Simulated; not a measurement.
Records of electronic-structure calculations.

### λ, α²F and ρ(T) of PdRh in the L11 ordering

The structure is trigonal, space group R-3m (No. 166). The conventional cell has a = 2.713 Å, b = 2.713 Å, c = 13.177 Å, α = 90.00°, β = 90.00°, γ = 120.00°. Nearest to Pd lie 6 Rh at 2.70 Å and 6 Pd at 2.71 Å. Rh has 6 Pd at 2.70 Å and 6 Rh at 2.71 Å nearest. Farther neighbours are not listed.

| Quantity | Value |
| --- | --- |
| method | DFT PBEsol, scalar-relativistic, plane waves, PAW (and 1 further level or step) |
| program | unnamed code |
| settings of one run | cutoff 420 eV, 9×9×9 k-mesh, Methfessel-Paxton occupations, smearing width 0.2 eV, 18×18×18 scattering mesh, 3×3×3 q-mesh |
| cost | 9 runs, 28 min in all on 4 threads of Arm Neoverse V2, shared host (the runs of this entry) |
| notes | The structure was built from a prototype and need not be the compound’s stable phase. In doubt: a PseudoDojo file used here is known to give poor structures and forces (in some of the runs), which bears on pressures, cells, forces and phonons. The program’s warnings: eigensolver not converged. The structure is a hand-built model. By the run’s own test, which takes the component that moves most, the resistivity at 300 K moves by 6 % between its two finest scattering meshes, so it is not converged. In the run quoted no mode is imaginary at the wavevectors of the 3×3×3 mesh; wavevectors off that mesh are interpolated. Only scattering by harmonic phonons counts; impurities, grain boundaries and thermal expansion are left out. The structure was built by hand as an ordered model, and its stability against other phases was not tested. |
| run | PBEsol, q 3×3×3, k 9×9×9, scattering 18×18×18 |
| coupling constant λ | 0.385 |
| states at the Fermi level | 1.70 states/eV/spin/cell |
| resistivity at 300 K, principal values | 7.09, 9.07, 9.07 μΩ cm |
| Drude plasma energy | 7.86 eV |
| resistivity times mean free path | 4.07 × 10⁻¹⁶ Ω m² |
| Hall coefficient at 300 K | 2.8 × 10⁻¹¹ m³/C |
| change between its two finest scattering meshes | λ 6 %, resistivity at 300 K 6 % |
| time of that run | 15 min |

On the last rung that gave a resistivity at the base settings (q 3×3×3, k 9×9×9, scattering 18×18×18), PdRh in the L11 ordering has λ = 0.39 and a phonon-limited resistivity of 8.41 μΩ cm at 300 K. Twice the integral of α²F/ω over this curve gives λ = 0.39, half of it from below 18.7 meV.

[Hosts, paths, dates, database ids (printed as entryN), source tags and the programs' standing remarks are cut or masked in the printed files.]
